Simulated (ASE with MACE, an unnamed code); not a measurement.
## Finding the fault: liquid Be13.3F58.4La1.8Li26.5 at 1073 K (113 atoms)

Program: the unnamed code. The cell: 15 Be, 66 F, 2 La and 30 Li.

Input file input.yaml:

```yaml
crystal:
  lattice:
    - [11.47628, 0.0, 0.0]
    - [0.0, 11.47628, 0.0]
    - [0.0, 0.0, 11.47628]
  atoms:
    - { symbol: Be, position: [0.74914, 0.18951, 0.7823], spin: 2.0 }
    - { symbol: Be, position: [0.34061, 0.13363, 0.00119] }
    - { symbol: Be, position: [0.96085, 0.42388, 0.4167] }
    - { symbol: Be, position: [0.45004, 0.97765, 0.54223] }
    - { symbol: Be, position: [0.71401, 0.69252, 0.84076] }
    - { symbol: Be, position: [0.97329, 0.07379, 0.46693] }
    - { symbol: Be, position: [0.71894, 0.36699, 0.40014] }
    - { symbol: Be, position: [0.16041, 0.18557, 0.80927] }
    - { symbol: Be, position: [0.37233, 0.90468, 0.34145] }
    - { symbol: Be, position: [0.77205, 0.88797, 0.15195] }
    - { symbol: Be, position: [0.4103, 0.57948, 0.46941] }
    - { symbol: Be, position: [0.84388, 0.51402, 0.98422] }
    - { symbol: Be, position: [0.30061, 0.47013, 0.61316] }
    - { symbol: Be, position: [0.25005, 0.49577, 0.06424] }
    - { symbol: Be, position: [0.11822, 0.67769, 0.60265] }
    - { symbol: F, position: [0.05868, 0.67622, 0.47494] }
    - { symbol: F, position: [0.54306, 0.89658, 0.56591] }
    - { symbol: F, position: [0.49524, 0.86782, 0.30853] }
    [... 89 atom lines left out ...]
    - { symbol: Li, position: [0.33045, 0.65784, 0.26528] }
    - { symbol: Li, position: [0.56796, 0.03253, 0.79899] }
    - { symbol: Li, position: [0.38556, 0.79492, 0.62006] }
    - { symbol: Li, position: [0.93155, 0.61283, 0.53777] }
    - { symbol: Li, position: [0.68966, 0.593, 0.33588] }
    - { symbol: Li, position: [0.47021, 0.61171, 0.97119] }
kpoints:
  mp_grid: { grid: [1, 1, 1] }
hamiltonian:
  xc: pbe
scf:
  occupations: { method: fermi_dirac, width: 0.05 }
  max_iter: 50
output:
  forces: true
```

Started as:

```
> dft run input.yaml --threads 4 --pin off --max-ram 8192MiB --backend cpu --events-out ev --progress --plain --runs-dir out
```

The log of the run:

```text
Error: inconsistent input (magnetization.spin_polarized): false but per-atom `spin:`, `per_species`, `initial_magnetization`, `magnetic_field`, or `spin_locking` is set
```

It took 0.03 s on 4 threads of Arm Neoverse V1, shared host; peak memory 0.031 GiB.

**Question.** What is wrong with this input, and how is it mended?

A moment without spin polarisation: crystal.atoms[0].spin = 2.0 and starting moments = "other".

The fix is to switch spin polarisation on, or take the moment out.

The program refused it before any cycle.

[Logs are printed without paths, hosts, clocks, repeated set-up lines and the standing remarks that a program may print on its own settings, such as how far it seeks lower states.]

[Hosts, paths, dates, database ids (printed as entryN), source tags and the programs' standing remarks are cut or masked in the printed files.]
